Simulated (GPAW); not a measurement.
Records of electronic-structure calculations.

Work function of 2H-MoSTe monolayer at several levels. The cell holds 3 atoms: 1 Te, 1 Mo and 1 S. Cell: a = 3.363 Å, b = 3.363 Å, c = 19.373 Å, α = 90.0°, β = 90.0°, γ = 120.0°. Vacuum lies along c. The calculation used GPAW, PAW setups; slab in vacuum (and 2 further levels or steps) in GPAW 26.7.0, with mode pw, cutoff 400 eV, PBE, k mesh (9, 9), fermi-dirac smearing, smearing width 0.05 eV, nbands 160, dipole on, probe 5.8 Å, vac 8 Å in one of its runs. The work function, upper and lower face (Fermi level placed in the gap by the smearing) is 5.368 and 3.906 eV and the ionisation energy from the upper face (highest filled level on the mesh) is 5.87 eV. The electron affinity from the upper face (lowest empty Kohn-Sham level on the mesh) is 4.86 eV and the dipole along the normal is -0.0794 e Å. It took 10 runs, 8.3 min in all on 1 thread of Arm Neoverse V1, shared host (the runs of this entry). With plane waves and PBE the ionisation energy from the upper face is 5.87 eV and the Kohn-Sham electron affinity 4.86 eV. The two faces differ by 1.5 eV, the step that the slab's dipole makes (e p/(ε0 A) gives 1.5 eV), so the dipole layer is needed. The levels nearest the Fermi level on the mesh lie 1.01 eV apart, so the slab is gapped there: the smearing puts the Fermi level inside the gap, and from either face the ionisation energy is the work function plus 0.50 eV. Both are Kohn-Sham levels on the mesh, and semilocal gaps are too small, so the affinity tends to come out too large and the ionisation energy too small. Work functions of a gapped slab move with the place of the Fermi level in the gap; over the runs without a planted fault the highest filled level on the mesh lies 5.78 (revPBE) to 6.29 eV (vdW-DF2) under the upper vacuum level. The relaxation of atoms and cell ran in a fully periodic cell without the dipole layer, so the atoms of this polar layer felt a small spurious field. The layer's cell and atoms come from the relaxation; spin-orbit coupling and temperature are left out.

[Hosts, paths, dates, database ids (printed as entryN), source tags and the programs' standing remarks are cut or masked in the printed files.]
